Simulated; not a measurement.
# Stack of 1T-CoClBr under alpha-Ga2S3 ferroelectric layer, shifted by a third of the diagonal in a perpendicular field, part 3 of 4

Aim: how the stack of 1T-CoClBr under alpha-Ga2S3 ferroelectric layer, shifted by a third of the diagonal screens a field along its normal, and what the field does to its bands. A positive field points along +c.

Plane-wave DFT, PBE-D3(BJ), built-in PAW.

So far, gap along the path (eV): step 3 (atoms held, field 0) 0.158; step 4 (field 0.05 V/Å) 0.145; step 5 (field -0.05 V/Å) 0.172; step 6 (field 0.1 V/Å) 0.133; step 7 (field 0.2 V/Å) 0.111.

**8. Atoms held, field 0.3 V/Å**

input.yaml

```yaml
crystal:
  lattice:
    - [3.5995484713, 0.0, 0.0]
    - [-1.7997742356, 3.1173004183, 0.0]
    - [0.0, 0.0, 30.3342997361]
  atoms:
    - { symbol: Br, position: [0.6666666667, 0.3333333333, 0.2966938442], spin: 0.19 }
    - { symbol: Co, position: [0.0, 0.0, 0.3458452146], spin: 2.46 }
    - { symbol: Cl, position: [0.3333333333, 0.6666666667, 0.388007395], spin: 0.16 }
    - { symbol: S, position: [0.3333333333, 0.6666666667, 0.5072423169] }
    - { symbol: Ga, position: [0.6666666667, 0.3333333333, 0.5420092679] }
    - { symbol: S, position: [0.6666666667, 0.3333333333, 0.6147816249] }
    - { symbol: Ga, position: [0.0, 0.0, 0.6652950414] }
    - { symbol: S, position: [0.3333333333, 0.6666666667, 0.7033061558] }
magnetization:
  spin_polarized: true
kpoints:
  mp_grid: { grid: [18, 18, 1] }
  band_path:
    path: [[0, 0, 0], [0.5, 0, 0], [0.33333333, 0.33333333, 0], [0, 0, 0]]
    npoints: 16
hamiltonian:
  xc: pbe
  dispersion: d3bj
scf:
  occupations: { method: fermi_dirac, width: 0.05 }
  convergence: { dr2_threshold: 1.0e-10 }
efield:
  axis: 3
  dipole_correction: true
  ramp_position: 0.9564
  ramp_width: 0.0822
  amplitude: 0.3
output:
  dos: { projected: true, e_range: [-6, 5] }
  bader: true
  write_potential: true
  write_density: true
  volumetric_format: npy
  elf: true
```

The run is started by

```
dft run input.yaml --threads 4 --pin off --max-ram 12288MiB --backend cpu --events-out ev --progress --plain --runs-dir out
```

Numbers of over 12 decimals in the logs are rounded to 6 here.

Output:

```text
[...]
Crystal: 8 atoms, lattice volume = 340.377 Å³
Basis set: ecut = 420 eV, 6545 PW (Γ)
Bands: 47, of which v1, the nominal top of the filled ones, is band 38 counted from 1 (37 counted from 0)
Symmetry: 6 space group operations
k-points: 37 of 324 (time reversal used)
[...]
Starting moments: Σ|m| = 2.81 μB on 3 of 8 sites
[...]
0     Br     -0.4715     0.0030     0.2637
     1     Co      1.0071     0.0060     2.4890
     2     Cl     -0.5738     0.0030     0.2071
     3      S     -0.8020     0.0028     0.0026
     4     Ga      1.1912     0.0045     0.0003
     5      S     -0.8752     0.0013     0.0006
     6     Ga      1.2696     0.0014     0.0000
     7      S     -0.7455     0.0018     0.0003
  estimated error of the sums over rays = 4.9e-4 e
[key lines of the parts left out:]
SCF converged after 21 iterations
Magnetization: 2.9637 μB (38.9819 up, 36.0181 down)
Free energy (F): -19267.278939 eV
Fermi energy:    -0.088554 eV
Dipole field:    D = 0.103596 V/Å  (p = 0.194869 e·Å, saw-weighted, corrected)
```

Run time: 92 s. Hardware: 4 threads of Arm Neoverse V2, shared host; peak memory 1.6 GiB; 6 min of CPU time.

The dipole is 0.195 e·Å, 0.259 e·Å from its value without field, and the gap 0.093 eV.

**9. Response, atoms held**

This step: plane-wave DFT, PBE-D3(BJ), built-in PAW; response to a field along the normal, atoms held.

The dipoles give the slope, and the difference of two potentials shows where the field is screened.

Numbers from this step:

```
equivalent conductor thickness p/(ε₀AE) : 13.90 Å
distance between the outer atoms        : 12.33 Å
```

The dipole of the cell by applied field:

| applied field (V/Å) | dipole of the cell (e·Å) |
| --- | --- |
| -0.050 | -0.108 |
| 0.000 | -0.0646 |
| 0.050 | -0.0215 |
| 0.100 | 0.0217 |
| 0.200 | 0.108 |
| 0.300 | 0.195 |

The total moment by applied field:

| applied field (V/Å) | total moment (μB) |
| --- | --- |
| -0.050 | 2.98 |
| 0.000 | 2.98 |
| 0.050 | 2.98 |
| 0.100 | 2.98 |
| 0.200 | 2.97 |
| 0.300 | 2.96 |

Local field over the applied field, running mean. From the potentials at -0.05 and 0.05 V/Å; running mean over 2.5 Å. Local field over applied field against z:

z (Å), local field over applied field and a bar from the least value:
```
        5      0.997 ##############################
        6      0.975 #############################
        7      0.831 #########################
        8      0.509 ###############
        9      0.201 ######
       10      0.077 ##
       11      0.047 #
       12      0.032 #
       13      0.057 ##
       14      0.061 ##
       15      0.031 #
       16      0.010 
       17     -0.003 
       18     -0.001 
       19      0.036 #
       20      0.048 ##
       21      0.120 ####
       22      0.396 ############
       23      0.746 ######################
       24      0.951 #############################
       25      0.994 ##############################
       26      1.000 ##############################
```

Electrons, planar mean, per unit field. Induced electron density against z:

| z (Å) | induced electron density (e/Å³ per V/Å) |
| --- | --- |
| 4.5 | 2.8e-6 |
| 5.0 | 9.8e-6 |
| 5.5 | 3.3e-5 |
| 6.0 | 1.1e-4 |
| 6.5 | 3.4e-4 |
| 7.0 | 9.4e-4 |
| 7.5 | 0.00226 |
| 8.0 | 0.00358 |
| 8.5 | 0.00207 |
| 9.0 | 1.0e-3 |
| 9.5 | 1.2e-4 |
| 10.0 | -9.4e-4 |
| 10.5 | 0.00187 |
| 11.0 | 3.0e-4 |
| 11.5 | 1.7e-4 |
| 12.0 | -2.2e-4 |
| 12.5 | -4.4e-4 |
| 13.0 | -3.0e-4 |
| 13.5 | -2.4e-5 |
| 14.0 | 2.3e-4 |
| 14.5 | 4.0e-4 |
| 15.0 | 2.1e-4 |
| 15.5 | 6.9e-5 |
| 16.0 | -2.0e-5 |
| 16.5 | -1.2e-4 |
| 17.0 | 2.0e-4 |
| 17.5 | 2.6e-4 |
| 18.0 | 3.6e-5 |
| 18.5 | -3.7e-4 |
| 19.0 | -7.8e-4 |
| 19.5 | -4.4e-4 |
| 20.0 | 8.3e-4 |
| 20.5 | 8.3e-4 |
| 21.0 | -0.00117 |
| 21.5 | -0.00163 |
| 22.0 | -0.00284 |
| 22.5 | -0.00309 |
| 23.0 | -0.00165 |
| 23.5 | -6.6e-4 |
| 24.0 | -2.3e-4 |
| 24.5 | -7.5e-5 |
| 25.0 | -2.2e-5 |
| 25.5 | -6.4e-6 |
| 26.0 | -1.9e-6 |

By hand: between -0.05 and 0.05 V/Å the dipole changes by 0.08609 e·Å, a slope of 0.8609 e·Å²/V. A perfect conductor of thickness t has p = ε₀AEt, so t = 180.95 × 0.8609 / 11.221 = 13.88 Å (e/ε₀ = 180.95 V·Å, A in Å²).

The induced dipole is that of a conductor 13.90 Å thick.

**10. Relaxing in the field, field 0.1 V/Å**

This step: plane-wave DFT, PBE-D3(BJ), built-in PAW.

Now the atoms may follow the field. A weak field makes forces of meV/Å to tens of meV/Å, so the force tolerance is set well below the usual one.

Changes to input.yaml since step 8:

```diff
@@ -17,6 +17,3 @@
 kpoints:
-  mp_grid: { grid: [18, 18, 1] }
-  band_path:
-    path: [[0, 0, 0], [0.5, 0, 0], [0.33333333, 0.33333333, 0], [0, 0, 0]]
-    npoints: 16
+  mp_grid: { grid: [12, 12, 1] }
 hamiltonian:
@@ -30,8 +27,9 @@
   dipole_correction: true
-  ramp_position: 0.9564
-  ramp_width: 0.0822
-  amplitude: 0.3
+  ramp_position: 0.9588
+  ramp_width: 0.0775
+  amplitude: 0.1
+relax:
+  f_tol: 0.001
+  max_steps: 60
 output:
-  dos: { projected: true, e_range: [-6, 5] }
-  bader: true
   write_potential: true
@@ -39,2 +37 @@
   volumetric_format: npy
-  elf: true
```

Output:

```text
[...]
Crystal: 8 atoms, lattice volume = 340.377 Å³
Basis set: ecut = 420 eV, 6545 PW (Γ), exchange–correlation on 50×50×432 points (8 copies of the dense FFT grid, shifted against one another)
Bands: 47, of which v1, the nominal top of the filled ones, is band 38 counted from 1 (37 counted from 0)
Symmetry: 6 space group operations
k-points: 19 of 144 (time reversal used)
[...]
Starting moments: Σ|m| = 2.81 μB on 3 of 8 sites
[...]
SCF iter   1: F=—  HF=-19266.487122 eV  |F-HF|=—  |Δ(HF+E_count)|=         —  Δρ=1.93e-2 (↑1.93e-2 ↓1.66e-2)  dr2=3.88e0  dr2_m=3.02e-1  M=2.999 μB ∫|m|=3.006 μB  β_m=1.00  ethr=3.10e-3  p=0.089 e·Å  D=4.75e-2 V/Å  ΔV_dip=-1.44 eV  dr2_dipole=2.41e-1  V_vac-E_F(+/−)=6.11/4.82 eV  ⟨swp⟩=10.1  Hψ=8866  notcnv=0  defer=12
[...]
SCF iter  21: F=-19267.257541 eV  HF=-19267.257541 eV  |F-HF|=1.31e-10  |Δ(HF+E_count)|=  7.35e-10  Δρ=3.67e-8 (↑1.73e-8 ↓3.67e-8)  dr2=1.39e-11  dr2_m=6.28e-13  M=2.975 μB ∫|m|=3.012 μB  ethr=1.00e-12  p=0.022 e·Å  D=1.19e-2 V/Å  ΔV_dip=-0.36 eV  dr2_dipole=5.01e-12  V_vac-E_F(+/−)=7.33/4.96 eV  ⟨swp⟩=5.1  Hψ=8581  notcnv=0
[...]
SCF 1 converged in 21 iterations: F = -19267.257541 eV  dr2 = 1.39e-11
[...]
relax step   1: F+E_penalty+E_count = -19267.25754112 eV  Δ(F+E_penalty+E_count) = +0.000e0 eV  max|allowed force component| = 1.727e-2 eV/Å  Δτ_max = 0.0000 Å  (21 SCF iters, accepted)
[...]
SCF iter  10: F=-19267.257573 eV  HF=-19267.257573 eV  |F-HF|=1.82e-11  |Δ(HF+E_count)|=  5.46e-10  Δρ=7.80e-8 (↑7.34e-8 ↓7.80e-8)  dr2=6.74e-11  dr2_m=1.09e-12  M=2.975 μB ∫|m|=3.012 μB  ethr=1.00e-12  p=0.023 e·Å  D=1.22e-2 V/Å  ΔV_dip=-0.37 eV  dr2_dipole=4.47e-14  V_vac-E_F(+/−)=7.33/4.96 eV  ⟨swp⟩=5.8  Hψ=9551  notcnv=0
[...]
SCF 2 converged in 10 iterations: F = -19267.257573 eV  dr2 = 6.74e-11
relax step   2: F+E_penalty+E_count = -19267.25757273 eV  Δ(F+E_penalty+E_count) = -3.162e-5 eV  max|allowed force component| = 7.854e-3 eV/Å  Δτ_max = 0.0029 Å  (10 SCF iters, accepted)
SCF iter   1: F=—  HF=-19267.257432 eV  |F-HF|=—  |Δ(HF+E_count)|=         —  Δρ=4.11e-5 (↑2.65e-5 ↓4.11e-5)  dr2=7.44e-6  dr2_m=1.69e-6  M=2.975 μB ∫|m|=3.012 μB  β_m=1.00  ethr=4.50e-8  p=0.023 e·Å  D=1.22e-2 V/Å  ΔV_dip=-0.37 eV  dr2_dipole=8.91e-7  V_vac-E_F(+/−)=7.33/4.96 eV  ⟨swp⟩=2.0  Hψ=3658  notcnv=0  defer=148
[...]
SCF iter  12: F=-19267.257580 eV  HF=-19267.257580 eV  |F-HF|=2.18e-11  |Δ(HF+E_count)|=  2.18e-11  Δρ=4.69e-8 (↑8.57e-9 ↓4.69e-8)  dr2=2.30e-11  dr2_m=1.80e-12  M=2.975 μB ∫|m|=3.012 μB  ethr=1.00e-12  p=0.023 e·Å  D=1.23e-2 V/Å  ΔV_dip=-0.37 eV  dr2_dipole=7.37e-12  V_vac-E_F(+/−)=7.32/4.96 eV  ⟨swp⟩=4.9  Hψ=8324  notcnv=0
[...]
SCF 3 converged in 12 iterations: F = -19267.257580 eV  dr2 = 2.30e-11
relax step   3: F+E_penalty+E_count = -19267.25758009 eV  Δ(F+E_penalty+E_count) = -7.360e-6 eV  max|allowed force component| = 1.464e-3 eV/Å  Δτ_max = 0.0009 Å  (12 SCF iters, accepted)
SCF iter   1: F=—  HF=-19267.257422 eV  |F-HF|=—  |Δ(HF+E_count)|=         —  Δρ=9.29e-5 (↑5.53e-5 ↓9.29e-5)  dr2=7.54e-6  dr2_m=9.18e-6  M=2.975 μB ∫|m|=3.012 μB  β_m=1.00  ethr=3.01e-7  p=0.023 e·Å  D=1.23e-2 V/Å  ΔV_dip=-0.37 eV  dr2_dipole=1.99e-7  V_vac-E_F(+/−)=7.33/4.96 eV  ⟨swp⟩=2.0  Hψ=3225  notcnv=0  defer=147
[...]
SCF iter  10: F=-19267.257580 eV  HF=-19267.257580 eV  |F-HF|=6.55e-11  |Δ(HF+E_count)|=  1.24e-10  Δρ=6.56e-8 (↑2.16e-8 ↓6.56e-8)  dr2=4.99e-11  dr2_m=3.55e-12  M=2.975 μB ∫|m|=3.012 μB  ethr=1.00e-12  p=0.023 e·Å  D=1.23e-2 V/Å  ΔV_dip=-0.37 eV  dr2_dipole=1.61e-11  V_vac-E_F(+/−)=7.33/4.97 eV  ⟨swp⟩=5.6  Hψ=9329  notcnv=0
[...]
SCF 4 converged in 10 iterations: F = -19267.257580 eV  dr2 = 4.99e-11
relax step   4: F+E_penalty+E_count = -19267.25758032 eV  Δ(F+E_penalty+E_count) = -2.284e-7 eV  max|allowed force component| = 7.570e-4 eV/Å  Δτ_max = 0.0012 Å  (10 SCF iters, accepted)
[...]
the band table was solved once a step of the walk had ended and its energy, with any forces and stress, was formed, with the checks that follow a solve (10118 applications of the Hamiltonian). They found nothing against the state; the energy, forces and stress were not computed again (output.eigenvalues in the input reference)
[...]
SCF converged after 10 iterations
Stability not checked: this state was not tested for a lower state beside it, because the mixer in use, unlike msr1, does not test its closes by its own steps (another_mixer; see scf.mixing.algorithm and scf.lower_state_search)
Magnetization: 2.9750 μB (38.9875 up, 36.0125 down)
Absolute magnetization: 3.0112 μB (∫|ρ↑−ρ↓|, with the PAW one-centre terms)
[...]
Per-site moments (μB) at R_I (Å): [(0.188574, 1.055666), (2.454859, 1.006054), (0.161359, 1.006054), (0.00123952, 0.961401), (0.000108811, 0.910539), (0.00035319, 0.910539), (1.6342955786209998e-5, 0.980127), (0.000189121, 0.980127)]
Free energy (F): -19267.257580 eV
[...]
Internal energy: -19267.247112 eV  (E = F + TS)
E sigma→0 (E₀):  -19267.252346 eV
Entropy (-TS):   -0.010469 eV (-1.309 meV/atom)
Fermi energy:    -0.087474 eV
Dipole field:    D = 0.012322 V/Å  (p = 0.023178 e·Å, saw-weighted, corrected)
Work function:   not extracted (applied field tilts the vacuum); planar V_es + V_field profile in the machine report
[...]
--- Forces (eV/Å), atoms counted from 1 ---
  atom   1  Br     0.00000000     0.00000000     0.00075704
  atom   2  Co     0.00000000    -0.00000000    -0.00030608
  atom   3  Cl     0.00000000     0.00000000    -0.00063883
  atom   4  S     -0.00000000     0.00000000     0.00030625
  atom   5  Ga     0.00000000     0.00000000     0.00035380
  atom   6  S      0.00000000     0.00000000    -0.00047209
  atom   7  Ga     0.00000000    -0.00000000    -0.00038305
  atom   8  S      0.00000000     0.00000000     0.00038308
  max |Σ_I F_I| component: 1.12e-7 eV/Å
--- Band table (eV; the first three rows and the last of 38) ---
  k-point 0 ↑: bands = [... 34 lower, -0.4774, -0.4223, -0.4223, -0.3636, -0.3636, 1.6838, 2.9703, 3.6923, ... 5 higher]
  k-point 1 ↑: bands = [... 34 lower, -0.7759, -0.6640, -0.5363, -0.4731, -0.2122, 2.0685, 3.2767, 3.9407, ... 5 higher]
  k-point 2 ↑: bands = [... 34 lower, -1.1995, -1.1161, -0.9540, -0.5793, -0.1709, 2.5525, 3.3791, 4.2021, ... 5 higher]
  k-point 18 ↓: bands = [... 34 lower, -0.4266, -0.3419, -0.0228, 1.1037, 1.2873, 2.3729, 3.1548, 4.5839, ... 5 higher]
--- Relaxed structure (4 steps of the walk, 4 accepted, 0 SCFs on fresh bases) ---
  F+E_penalty+E_count = -19267.25758032 eV   max|allowed force component| = 7.570e-4 eV/Å
  atoms:
    - { symbol: Br, position: [0.666667, 0.333333, 0.296624] }
    - { symbol: Co, position: [0, 0, 0.345858] }
    - { symbol: Cl, position: [0.333333, 0.666667, 0.387939] }
    - { symbol: S, position: [0.333333, 0.666667, 0.507234] }
    - { symbol: Ga, position: [0.666667, 0.333333, 0.542014] }
    - { symbol: S, position: [0.666667, 0.333333, 0.614782] }
    - { symbol: Ga, position: [0, 0, 0.665379] }
    - { symbol: S, position: [0.333333, 0.666667, 0.703351] }
```

Elapsed: 68 s, on 4 threads; peak memory 1 GiB.

Hardly anything moved in the relaxation; the energy changed by under 0.2 meV an atom.

This step gave:

```
energy at zero smearing : -19267.2523 eV
total moment            : 2.975 μB
site moments            : 0.1886, 2.455, 0.1614, 0.001240, 1.09e-4, 3.53e-4, 1.63e-5, 1.89e-4 μB
dipole along the normal : 0.02318 e·Å
```

The relaxation took 4 steps and lowered the energy by 3.9e-5 eV; the largest force on the free atoms ends at 7.6e-4 eV/Å.

The dipole is 0.0232 e·Å, 0.0878 e·Å from its value without field, and the gap on the mesh 0.148 eV.

**11. Field on, atoms free, field -0.1 V/Å**

The opposite sign, again from the field-free geometry; the difference of the two cancels what relaxes without a field.

Changes to input.yaml since step 10:

```diff
@@ -29,3 +29,3 @@
   ramp_width: 0.0775
-  amplitude: 0.1
+  amplitude: -0.1
 relax:
```

Output:

```text
[...]
Crystal: 8 atoms, lattice volume = 340.377 Å³
Basis set: ecut = 420 eV, 6545 PW (Γ), exchange–correlation on 50×50×432 points (8 copies of the dense FFT grid, shifted against one another)
Bands: 47, of which v1, the nominal top of the filled ones, is band 38 counted from 1 (37 counted from 0)
Symmetry: 6 space group operations
[...]
- { symbol: Co, position: [0, 0, 0.345788] }
    - { symbol: Cl, position: [0.333333, 0.666667, 0.388031] }
    - { symbol: S, position: [0.333333, 0.666667, 0.507278] }
    - { symbol: Ga, position: [0.666667, 0.333333, 0.542034] }
    - { symbol: S, position: [0.666667, 0.333333, 0.614810] }
    - { symbol: Ga, position: [0, 0, 0.665240] }
    - { symbol: S, position: [0.333333, 0.666667, 0.703288] }
[key lines of the parts left out:]
SCF converged after 9 iterations
Magnetization: 2.9853 μB (38.9926 up, 36.0074 down)
Free energy (F): -19267.270343 eV
Fermi energy:    -0.092656 eV
Dipole field:    D = -0.080062 V/Å  (p = -0.150600 e·Å, saw-weighted, corrected)
```

Wall time 81 s (4 threads); peak memory 1 GiB.

Hardly anything moved in the relaxation; the energy changed by under 0.2 meV an atom.

This step gave:

```yaml
energy_at_zero_smearing: -19267.2663 eV
total_moment: 2.985 μB
site_moments: 0.1922, 2.461, 0.1616, 0.001219, 1.11e-4, 3.28e-4, 1.73e-5, 1.68e-4 μB
dipole_along_the_normal: -0.1506 e·Å
```

The relaxation took 5 steps and lowered the energy by 3.8e-5 eV; the largest force on the free atoms ends at 4.7e-4 eV/Å.

The dipole is -0.151 e·Å, -0.0860 e·Å from its value without field, and the gap on the mesh 0.199 eV.

**12. Response, atoms relaxed**

This step: plane-wave DFT, PBE-D3(BJ), built-in PAW; response to a field along the normal, atoms relaxed.

The same analysis on the two relaxed runs holds the ionic part too; their mesh is coarser, so small differences from the held value can come from that.

This step gave:

| Quantity | Value |
| --- | --- |
| equivalent conductor thickness p/(ε₀AE) | 14.01 Å |

The dipole of the cell by applied field:

| applied field (V/Å) | dipole of the cell (e·Å) |
| --- | --- |
| -0.1000 | -0.151 |
| 0.1000 | 0.0232 |

The total moment by applied field:

| applied field (V/Å) | total moment (μB) |
| --- | --- |
| -0.1000 | 2.99 |
| 0.1000 | 2.97 |

Local field over the applied field, running mean. From the potentials at -0.1 and 0.1 V/Å; running mean over 2.5 Å. The local field over applied field by z:

z (Å), local field over applied field and a bar from the least value:
```
      4.5      0.999 ##############################
      5.0      0.997 ##############################
      5.5      0.991 ##############################
      6.0      0.972 #############################
      6.5      0.914 ############################
      7.0      0.746 #######################
      7.5      0.626 ####################
      8.0      0.582 ###################
      8.5      0.469 ################
      9.0      0.247 ##########
      9.5      0.113 ######
     10.0     -0.032 ##
     10.5     -0.075 #
     11.0     -0.056 #
     11.5     -0.009 ###
     12.0      0.090 #####
     12.5      0.177 ########
     13.0      0.083 #####
     13.5     -0.018 ##
     14.0      0.046 ####
     14.5      0.075 #####
     15.0      0.063 #####
     15.5      0.044 ####
     16.0      0.065 #####
     16.5      0.018 ###
     17.0     -0.011 ###
     17.5      0.010 ###
     18.0      0.081 #####
     18.5      0.052 ####
     19.0      0.015 ###
     19.5     -0.016 ###
     20.0     -0.061 #
     20.5     -0.109 
     21.0      0.002 ###
     21.5      0.207 #########
     22.0      0.415 ##############
     22.5      0.620 ####################
     23.0      0.799 #########################
     23.5      0.909 ############################
     24.0      0.957 #############################
     24.5      0.984 ##############################
     25.0      0.995 ##############################
     25.5      0.998 ##############################
     26.0      1.000 ##############################
```

The induced electron density oscillates, so the rows of the table below give means over windows of 1 Å about each position, cut where the curve ends. Its maxima inside the range that stand out by 2 % of the span (Å: e/Å³ per V/Å): 8.3: 0.00891, 10.7: 0.0478, 16.3: 0.00773, 17.8: 0.00125, 20.4: 0.0752. Its minima: 10.3: -0.0492, 12.4: -0.00832, 16.7: -0.0115, 19.9: -0.0793.

Electrons, planar mean, per unit field. Table of induced electron density by z; means over each step:

z (Å), induced electron density (e/Å³ per V/Å) and a bar from the least value:
```
        5     0.0000 ##############
        6     0.0001 ###############
        7     0.0014 ###############
        8     0.0067 ###################
        9     0.0006 ###############
       10    -0.0232 
       11     0.0250 ##############################
       12    -0.0026 #############
       13    -0.0029 #############
       14     0.0010 ###############
       15     0.0018 ################
       16     0.0023 ################
       17    -0.0041 ############
       18     0.0007 ###############
       19    -0.0043 ############
       20    -0.0127 #######
       21     0.0113 #####################
       22     0.0004 ###############
       23    -0.0011 ##############
       24    -0.0003 ##############
       25     0.0000 ##############
       26     0.0000 ##############
```

The induced dipole is that of a conductor 14.01 Å thick.

[end of part 3 of 4]

[Logs are printed without paths, hosts, clocks, repeated set-up lines and the standing remarks that a program may print on its own settings, such as how far it seeks lower states.]

[Hosts, paths, dates, database ids (printed as entryN), source tags and the programs' standing remarks are cut or masked in the printed files.]

[Maps of the electrostatic potential energy from the program leave out the sawtooth potential of an applied field or a dipole correction, so their vacuum need not be flat; planar profiles and work functions include it.]
